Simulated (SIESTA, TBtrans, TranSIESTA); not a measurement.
# Green-function transport: Co chain with one bond drawn out by 0.3 Å, first of a series

Aim: the trend of the conductance over a series that starts from Co chain with one bond drawn out by 0.3 Å. The current runs along the third cell vector; the first and last atoms are layers of the leads.

Calculated with SIESTA 5.4.2, TranSIESTA 5.4.2 and TBtrans 5.4.2; PBEsol, numerical atomic orbitals (DZP), PseudoDojo norm-conserving files converted to PSML; Green functions with half-infinite leads, in the first sound run; inputs show where later runs differ.

## (1) Set-up

The cell holds 12 atoms: 12 Co. Cell: a = 9.000 Å, b = 9.000 Å, c = 26.100 Å, α = 90.0°, β = 90.0°, γ = 90.0°. Regions: left electrode layer, 4 atoms (4 Co); scattering region, 4 atoms (4 Co); right electrode layer, 4 atoms (4 Co). Vacuum lies along a and b. The structure's axis is c.

Coordinates:

```xyz
12
Lattice="9.0000 0.0000 0.0000 0.0000 9.0000 0.0000 0.0000 0.0000 26.1000" Properties=species:S:1:pos:R:3
Co    4.5000    4.5000    1.0750
Co    4.5000    4.5000    3.2250
Co    4.5000    4.5000    5.3750
Co    4.5000    4.5000    7.5250
Co    4.5000    4.5000    9.6750
Co    4.5000    4.5000   11.8250
Co    4.5000    4.5000   14.2750
Co    4.5000    4.5000   16.4250
Co    4.5000    4.5000   18.5750
Co    4.5000    4.5000   20.7250
Co    4.5000    4.5000   22.8750
Co    4.5000    4.5000   25.0250
```

## (2) Bulk run of the lead

First the electrode alone: a periodic run of one principal layer, saved for the self-energies. Its Fermi level is the reference for all that follows.

Contents of ELEC.fdf:

```
SystemLabel ELEC
NumberOfAtoms 4
NumberOfSpecies 1
%block ChemicalSpeciesLabel
  1 27 Co
%endblock ChemicalSpeciesLabel
LatticeConstant 1.0 Ang
%block LatticeVectors
  9.000000 0.000000 0.000000
  0.000000 9.000000 0.000000
  0.000000 0.000000 8.600000
%endblock LatticeVectors
AtomicCoordinatesFormat Ang
%block AtomicCoordinatesAndAtomicSpecies
  4.500000 4.500000 1.075000 1
  4.500000 4.500000 3.225000 1
  4.500000 4.500000 5.375000 1
  4.500000 4.500000 7.525000 1
%endblock AtomicCoordinatesAndAtomicSpecies
%block DM.InitSpin
  1 2.00
  2 2.00
  3 2.00
  4 2.00
%endblock DM.InitSpin
XC.Functional GGA
XC.Authors PBEsol
PAO.BasisSize DZP
PAO.EnergyShift 0.01 Ry
PAO.SplitNorm 0.15
Mesh.Cutoff 300 Ry
ElectronicTemperature 300 K
Spin polarized
MaxSCFIterations 200
SCF.MustConverge true
SCF.DM.Tolerance 0.0001
SCF.H.Tolerance 0.001 eV
SCF.Mixer.Method Pulay
SCF.Mixer.Weight 0.05
SCF.Mixer.History 10
WriteMullikenPop 1
%block kgrid.MonkhorstPack
  1 0 0 0.0
  0 1 0 0.0
  0 0 36 0.0
%endblock kgrid.MonkhorstPack
Diag.ParallelOverK true
TS.HS.Save true
TS.DE.Save true
```

Run with:

```sh
$ OMP_NUM_THREADS=1 mpirun -n 4 siesta ELEC.fdf > s0.lead.out
```

The program printed:

```text
[set-up: chosen lines alone; mixer, timer, moment and ruler lines and repeats of a warning are left out throughout]
                           *  WELCOME TO SIESTA  *
reinit: Reading from file ELEC.fdf
reinit: System Label: ELEC
Semicore shell(s) with  8 electrons included in the valence for Co
%block PAO.Basis                 # Define Basis set
# WARNING: This information might be incomplete!
Co                    5                    # Species label, number of l-shells
 n=3   0   1                         # n, l, Nzeta
   2.294
   1.000
 n=4   0   2                         # n, l, Nzeta
   6.355      4.621
   1.000      1.000
 n=3   1   1                         # n, l, Nzeta
   2.537
   1.000
 n=4   1   1                         # n, l, Nzeta
   6.355
   1.000
 n=3   2   2                         # n, l, Nzeta
   3.921      2.442
   1.000      1.000
%endblock PAO.Basis
siesta: System type = chain
initatomlists: Number of atoms, orbitals, and projectors:      4    76    72
redata: Spin configuration                          = collinear
redata: Mesh Cutoff                                 =   300.0000 Ry
redata: Max. number of SCF Iter                     =      200
Total number of electrons:    68.000000
siesta: k-grid: Number of k-points = 19
Attempting to read DM from file... Failed...
InitMesh: MESH = 96 x 96 x 90 = 829440
InitMesh: Mesh cutoff (required, used) =   300.000   302.684 Ry
[...]
iscf     Eharris(eV)        E_KS(eV)     FreeEng(eV)     dDmax    Ef(eV) dHmax(eV)
   scf:    1   -16583.424548   -16599.356076   -16599.393740  0.766942 -1.697421 13.927992
   scf:    2   -16609.222980   -16604.639702   -16604.673447  0.101128 -2.132985 10.134281
   scf:    3   -16612.567077   -16610.098189   -16610.128654  0.224275 -3.244884  1.991531
   scf:    4   -16607.075494   -16609.336952   -16609.367461  0.147164 -4.088114  3.934691
   scf:    5   -16610.744851   -16610.286909   -16610.316639  0.107801 -3.476970  0.693844
   scf:    6   -16610.081860   -16610.258527   -16610.288713  0.069709 -3.110595  1.188426
   scf:    7   -16610.202660   -16610.231966   -16610.262789  0.014249 -3.107183  1.313875
   scf:    8   -16610.361511   -16610.308035   -16610.338191  0.021743 -3.222158  0.587618
   scf:    9   -16610.330609   -16610.320843   -16610.351020  0.009458 -3.282788  0.313926
   scf:   10   -16610.325981   -16610.323630   -16610.353854  0.003381 -3.303655  0.208188
   scf:   11   -16610.323610   -16610.325423   -16610.355753  0.008968 -3.356232  0.093354
   scf:   12   -16610.325444   -16610.325810   -16610.356082  0.004440 -3.331322  0.045149
   scf:   13   -16610.325881   -16610.325870   -16610.356171  0.001224 -3.337644  0.013299
   scf:   14   -16610.325636   -16610.325806   -16610.356111  0.001337 -3.344396  0.042817
   scf:   15   -16610.326005   -16610.325931   -16610.356202  0.001139 -3.336791  0.004397
   scf:   16   -16610.325934   -16610.325933   -16610.356202  0.000055 -3.336477  0.003268
   scf:   17   -16610.325932   -16610.325932   -16610.356202  0.000021 -3.336542  0.003729
   scf:   18   -16610.325934   -16610.325933   -16610.356203  0.000068 -3.336225  0.001413
   scf:   19   -16610.325934   -16610.325934   -16610.356203  0.000039 -3.336117  0.000607
SCF Convergence by DM+H criterion
max |DM_out - DM_in|         :     0.0000386184
max |H_out - H_in|      (eV) :     0.0006070849
SCF cycle converged after 19 iterations
[...]
siesta: E_KS(eV) =           -16610.3259
[...]
Max    0.031160    constrained
[...]
siesta: Final energy (eV):
siesta:  Band Struct. =   -2440.387429
siesta:       Kinetic =    7449.675469
siesta:       Hartree =   13562.223660
siesta:         Edftu =       0.000000
siesta:       Eso     =       0.000000
siesta:    Ext. field =       0.000000
siesta:         Exch. =   -2875.669993
siesta:         Corr. =    -148.778499
siesta:     Bulk bias =       0.000000
siesta:   Exch.-corr. =   -3024.448492
siesta:  Ion-electron =  -34738.303129
siesta:       Ion-ion =     140.526558
siesta:       Ekinion =       0.000000
siesta: D3 dispersion =       0.000000
siesta:         Total =  -16610.325934
siesta:         Fermi =      -3.336117
[...]
WARNING: BASIS_ENTHALPY and BASIS_HARRIS_ENTHALPY files are deprecated. They will be removed in future releases.
[...]
Mulliken Atomic Populations:
Atom #   charge [q] valence [e]      Sz [e]  Species
     1    -0.000004   17.000004    2.283808  Co
     2     0.000005   16.999995    2.283816  Co
     3    -0.000004   17.000004    2.283808  Co
     4     0.000003   16.999997    2.283814  Co
-------------------------------------------
 Total    -0.000000                9.135246
[...]
Job completed
Job completed
```

Run time: 5 s. Hardware: 4 MPI ranks of Arm Neoverse V2, shared host; peak memory 0.74 GiB.

Numbers from this step:

* free energy: -16610.3562 eV
* Fermi energy: -3.336 eV
* orbitals: 76
* largest coupling past the next principal layer: 0 eV

SIESTA lists orbital radii in bohr. The longest on the lead's atoms, 6.36 bohr, is 3.36 Å, so two such orbitals overlap up to 6.73 Å; the nearest atoms of layers two apart are 10.75 Å apart. The projectors of the pseudopotentials let the Hamiltonian reach a little farther than the overlap.

The open system couples each principal layer to its neighbours alone. The stored Hamiltonian has no element past the next layer.

## (3) The junction at zero bias, case stretch 0.3 Å

This step: PBEsol, numerical atomic orbitals (DZP), PseudoDojo norm-conserving files converted to PSML; open system by non-equilibrium Green functions (TranSIESTA 5.4.2).

The scattering region is made self-consistent with the leads attached; the density comes from a contour in the complex plane, and the charge is free to flow in or out.

Contents of DEV.fdf:

```
SystemLabel DEV
NumberOfAtoms 12
NumberOfSpecies 1
%block ChemicalSpeciesLabel
  1 27 Co
%endblock ChemicalSpeciesLabel
LatticeConstant 1.0 Ang
%block LatticeVectors
  9.000000 0.000000 0.000000
  0.000000 9.000000 0.000000
  0.000000 0.000000 26.100000
%endblock LatticeVectors
AtomicCoordinatesFormat Ang
%block AtomicCoordinatesAndAtomicSpecies
  4.500000 4.500000 1.075000 1
  4.500000 4.500000 3.225000 1
  4.500000 4.500000 5.375000 1
  4.500000 4.500000 7.525000 1
  4.500000 4.500000 9.675000 1
  4.500000 4.500000 11.825000 1
  4.500000 4.500000 14.275000 1
  4.500000 4.500000 16.425000 1
  4.500000 4.500000 18.575000 1
  4.500000 4.500000 20.725000 1
  4.500000 4.500000 22.875000 1
  4.500000 4.500000 25.025000 1
%endblock AtomicCoordinatesAndAtomicSpecies
%block DM.InitSpin
  1 2.00
  2 2.00
  3 2.00
  4 2.00
  5 2.00
  6 2.00
  7 2.00
  8 2.00
  9 2.00
  10 2.00
  11 2.00
  12 2.00
%endblock DM.InitSpin
XC.Functional GGA
XC.Authors PBEsol
PAO.BasisSize DZP
PAO.EnergyShift 0.01 Ry
PAO.SplitNorm 0.15
Mesh.Cutoff 300 Ry
ElectronicTemperature 300 K
Spin polarized
MaxSCFIterations 200
SCF.MustConverge true
SCF.DM.Tolerance 0.002
SCF.H.Tolerance 0.03 eV
TS.SCF.DM.Tolerance 0.0001
TS.SCF.H.Tolerance 2.205e-04 Ry
SCF.Mixer.Method Pulay
SCF.Mixer.Weight 0.05
SCF.Mixer.History 10
WriteMullikenPop 1
%block kgrid.MonkhorstPack
  1 0 0 0.0
  0 1 0 0.0
  0 0 6 0.0
%endblock kgrid.MonkhorstPack
%block TS.Elecs
  Left
  Right
%endblock TS.Elecs
%block TS.Elec.Left
  HS ELEC.TSHS
  DM-init bulk
  chemical-potential Left
  semi-inf-direction -A3
  electrode-position 1
  bulk true
  Eta 0.0001 eV
  Out-of-core true
  tbt.Out-of-core false
%endblock TS.Elec.Left
%block TS.Elec.Right
  HS ELEC.TSHS
  DM-init bulk
  chemical-potential Right
  semi-inf-direction +A3
  electrode-position end -1
  bulk true
  Eta 0.0001 eV
  Out-of-core true
  tbt.Out-of-core false
%endblock TS.Elec.Right
%block TS.ChemPots
  Left
  Right
%endblock TS.ChemPots
%block TS.ChemPot.Left
  mu V/2
  contour.eq
    begin
      C-Left
      T-Left
    end
%endblock TS.ChemPot.Left
%block TS.Contour.C-Left
  part circle
  from -120.0 eV + V/2 to -10 kT + V/2
  points 40
  method g-legendre
%endblock TS.Contour.C-Left
%block TS.Contour.T-Left
  part tail
  from prev to inf
  points 10
  method g-fermi
%endblock TS.Contour.T-Left
%block TS.ChemPot.Right
  mu -V/2
  contour.eq
    begin
      C-Right
      T-Right
    end
%endblock TS.ChemPot.Right
%block TS.Contour.C-Right
  part circle
  from -120.0 eV - V/2 to -10 kT - V/2
  points 40
  method g-legendre
%endblock TS.Contour.C-Right
%block TS.Contour.T-Right
  part tail
  from prev to inf
  points 10
  method g-fermi
%endblock TS.Contour.T-Right
TS.Elecs.Neglect.Principal true
TS.Contours.Eq.Pole 2.5 eV
%block TS.Contours.nEq
  neq
%endblock TS.Contours.nEq
%block TS.Contour.nEq.neq
  part line
  from -|V|/2 - 5 kT to |V|/2 + 5 kT
  delta 0.02 eV
  method mid-rule
%endblock TS.Contour.nEq.neq
SaveElectrostaticPotential true
DM.UseSaveDM true
SolutionMethod transiesta
TS.Voltage 0 eV
TS.SCF.dQ.Converge false
TS.Contours.nEq.Eta 0.005 eV
```

Run with:

```sh
$ OMP_NUM_THREADS=1 mpirun -n 4 siesta DEV.fdf > s0.scf0.out
```

The program printed:

```text
[set-up: chosen lines alone; mixer, timer, moment and ruler lines and repeats of a warning are left out throughout]
                           *  WELCOME TO SIESTA  *
reinit: Reading from file DEV.fdf
reinit: System Label: DEV
Semicore shell(s) with  8 electrons included in the valence for Co
# WARNING: This information might be incomplete!
siesta: System type = chain
initatomlists: Number of atoms, orbitals, and projectors:     12   228   216
redata: Spin configuration                          = collinear
redata: Mesh Cutoff                                 =   300.0000 Ry
redata: Max. number of SCF Iter                     =      200
Total number of electrons:   204.000000
siesta: k-grid: Number of k-points = 4
ts: Voltage                                         =    0.0000 Volts
ts: Electronic temperature                          =  300.000000 K
ts: Solution method                                 =    BTD
ts:           >> Electrodes <<
ts: >> Left
ts:   Semi-infinite direction for electrode         = negative wrt. E3
ts:   Chemical shift                                =    0.000000 eV
ts:   Electronic temperature                        =  300.000000 K
ts:   Bulk H, S in electrode region                 =    T
ts: >> Right
ts:   Semi-infinite direction for electrode         = positive wrt. E3
ts:   Chemical shift                                =    0.000000 eV
ts:   Electronic temperature                        =  300.000000 K
ts:   Bulk H, S in electrode region                 =    T
ts:            >> Residual contour <<
ts:    Number of poles                              =   16
ts:          >> Equilibrium contour <<
 Left principal cell is perfect!
 Right principal cell is perfect!
Attempting to read DM, EDM from TSDE file... Failed...
Attempting to read DM from file... Failed...
transiesta: Initialization run using siesta
InitMesh: MESH = 96 x 96 x 288 = 2654208
InitMesh: Mesh cutoff (required, used) =   300.000   314.456 Ry
[...]
iscf     Eharris(eV)        E_KS(eV)     FreeEng(eV)     dDmax    Ef(eV) dHmax(eV)
   scf:    1   -49741.456273   -49794.111246   -49794.212588  0.767771 -1.676436 26.579429
   scf:    2   -49444.755935   -49699.654964   -49699.770161  1.111332 -2.229132 56.339852
   scf:    3   -49452.271145   -49747.424969   -49747.509720  1.195677 -2.107214 54.819324
   scf:    4   -49782.029597   -49775.070952   -49775.150222  0.486589 -2.364246 48.940376
   scf:    5   -49757.264698   -49791.758408   -49791.815641  0.881580 -3.262434 30.594285
   scf:    6   -49818.780645   -49809.868257   -49809.946001  0.315072 -3.320852 29.330006
   scf:    7   -49806.717060   -49808.311970   -49808.389106  0.009643 -3.310998 30.474615
   scf:    8   -49833.244158   -49830.190786   -49830.283820  0.381542 -3.458784  2.585156
   scf:    9   -49828.973132   -49829.801750   -49829.896803  0.050804 -3.584028  3.981370
   scf:   10   -49830.212724   -49830.023333   -49830.118651  0.017893 -3.581089  2.879035
   scf:   11   -49822.712287   -49828.329195   -49828.424713  0.213296 -3.429929  9.225960
   scf:   12   -49830.565145   -49829.806793   -49829.903304  0.074190 -3.408927  4.948606
[... 43 further cycles ...]
ts-scf:    6   -60527.361054   -60527.429617   -60527.429617  0.005869 -3.399885  0.128217
ts-q:         D        E1        C1        E2        C2         dQ    Qup-Qdn
ts-q:    67.444    67.393     0.605    67.393     0.606  0.477E-01  0.275E+02
ts-scf:    7   -60527.881357   -60527.665373   -60527.665373  0.023393 -3.399885  1.038971
ts-q:    67.387    67.393     0.604    67.393     0.604 -0.110E-01  0.276E+02
ts-scf:    8   -60527.451749   -60527.574160   -60527.574160  0.027791 -3.399885  0.267110
ts-q:    67.408    67.393     0.602    67.393     0.602  0.385E-02  0.276E+02
ts-scf:    9   -60527.729503   -60527.653321   -60527.653321  0.029092 -3.399885  0.201112
ts-q:    67.406    67.393     0.602    67.393     0.602  0.184E-02  0.276E+02
ts-scf:   10   -60527.636330   -60527.645222   -60527.645222  0.006540 -3.399885  0.104077
ts-q:    67.405    67.393     0.601    67.393     0.601  0.739E-03  0.276E+02
ts-scf:   11   -60527.648906   -60527.647202   -60527.647202  0.016365 -3.399885  0.106500
ts-q:    67.411    67.393     0.601    67.393     0.601  0.621E-02  0.276E+02
ts-scf:   12   -60527.650969   -60527.651133   -60527.651133  0.033095 -3.399885  0.389929
ts-q:    67.403    67.393     0.601    67.393     0.601 -0.200E-02  0.276E+02
ts-scf:   13   -60527.566986   -60527.611596   -60527.611596  0.030581 -3.399885  0.027628
ts-q:    67.401    67.393     0.601    67.393     0.601 -0.373E-02  0.276E+02
ts-scf:   14   -60527.598133   -60527.604980   -60527.604980  0.005194 -3.399885  0.062588
ts-q:    67.402    67.393     0.601    67.393     0.601 -0.226E-02  0.276E+02
ts-scf:   15   -60527.614701   -60527.609844   -60527.609844  0.002047 -3.399885  0.007757
ts-q:    67.402    67.393     0.601    67.393     0.601 -0.222E-02  0.276E+02
ts-scf:   16   -60527.610363   -60527.610102   -60527.610102  0.000018 -3.399885  0.007052
ts-q:    67.402    67.393     0.601    67.393     0.601 -0.198E-02  0.276E+02
ts-scf:   17   -60527.612336   -60527.611209   -60527.611209  0.000093 -3.399885  0.002899
SCF Convergence by DM+H criterion
max |DM_out - DM_in|         :     0.0000926386
max |H_out - H_in|      (eV) :     0.0028985325
     Q(TS) - Q(dev)          :    -0.0019805954
SCF cycle converged after 17 iterations
[...]
siesta: E_KS(eV) =           -49830.5453
[...]
Max    0.539250    constrained
[...]
Max    0.539250    constrained
[...]
transiesta: Charge distribution, target =    204.00000
Total charge                  [Q]  :    115.78096     88.21706    203.99802
Device                        [D]  :     38.38514     29.01691
Left                          [E1] :    38.31852     29.07454
Left                 / device [C1] :     0.25484      0.34661
Right                         [E2] :    38.31852     29.07454
Right                / device [C2] :     0.25485      0.34662
Other                         [O]  :      0.24911      0.35784
Excess charge                [dQ]  : -1.98060E-03
[...]
siesta: Final energy (eV):
siesta:  Band Struct. =   -7334.852394
siesta:       Kinetic =   22349.146131
siesta:       Hartree =   40449.862086
siesta:         Edftu =       0.000000
siesta:       Eso     =       0.000000
siesta:    Ext. field =       0.000000
siesta:         Exch. =   -8626.260317
siesta:         Corr. =    -446.124896
siesta:     Bulk bias =       0.000000
siesta:   Exch.-corr. =   -9072.385213
siesta:  Ion-electron = -103756.390333
siesta:       Ion-ion =     199.222005
siesta:       Ekinion =       0.000000
siesta: D3 dispersion =       0.000000
siesta:         Total =  -49830.545324
ts:         E-dN  =       0.000000
ts:     Band Stru =   -2445.558750
ts:       Kinetic =    7453.818563
ts:      Ion-elec =  -99558.128650
ts:         Total =  -60527.611209
siesta:         Fermi =      -3.399885
siesta: Atomic forces (eV/Ang):
siesta:      1    0.000000    0.000000   -0.013894
siesta:      2    0.000000    0.000000   -0.000292
siesta:      3    0.000000    0.000000    0.080643
siesta:      4    0.000000    0.000000   -0.118297
siesta:      5    0.000000    0.000000    0.539250
siesta:      6    0.000000    0.000000    0.106186
siesta:      7    0.000000    0.000000   -0.106276
siesta:      8    0.000000    0.000000   -0.539033
siesta:      9    0.000000    0.000000    0.118092
siesta:     10    0.000000    0.000000   -0.080628
siesta:     11    0.000000    0.000000    0.000321
siesta:     12    0.000000   -0.000000    0.013928
siesta: ----------------------------------------
siesta:    Tot    0.000000    0.000000    0.000000
[...]
WARNING: BASIS_ENTHALPY and BASIS_HARRIS_ENTHALPY files are deprecated. They will be removed in future releases.
[...]
Mulliken Atomic Populations:
Atom #   charge [q] valence [e]      Sz [e]  Species
     1    -0.000004   17.000004    2.283808  Co
     2     0.000005   16.999995    2.283816  Co
     3    -0.000973   17.000973    2.283549  Co
     4     0.003721   16.996279    2.292550  Co
     5    -0.034060   17.034060    2.275419  Co
     6     0.032313   16.967687    2.362803  Co
     7     0.032315   16.967685    2.362813  Co
     8    -0.034077   17.034077    2.275424  Co
     9     0.003707   16.996293    2.292547  Co
    10    -0.000965   17.000965    2.283557  Co
    11    -0.000004   17.000004    2.283808  Co
    12     0.000003   16.999997    2.283814  Co
-------------------------------------------
 Total     0.001981               27.563907
[...]
dhscf: Vacuum level (max, mean) =   -0.013787   -0.030738 eV
[...]
Job completed
Job completed
```

It took 51 s on 4 MPI ranks; peak memory 1.1 GiB.

This step gave:

```
orbitals                         : 228
excess charge of the open region : -0.00198 e
```

Mulliken moment by atom:

```
atom  Mulliken moment (μB)
 Co1                  2.28
 Co2                  2.28
 Co3                  2.28
 Co4                  2.29
 Co5                  2.28
 Co6                  2.36
 Co7                  2.36
 Co8                  2.28
 Co9                  2.29
Co10                  2.28
Co11                  2.28
Co12                  2.28
```

The open region is not held to a fixed charge; it ends 0.0020 electron under neutrality, which is small.

(Continued in part 2 of 4.)

[Logs are printed without paths, hosts, clocks, repeated set-up lines and the standing remarks that a program may print on its own settings, such as how far it seeks lower states.]

[Hosts, paths, dates, database ids (printed as entryN), source tags and the programs' standing remarks are cut or masked in the printed files.]

[The hand estimate by Mott's formula is printed only where it lies within 25 % of the full integral.]
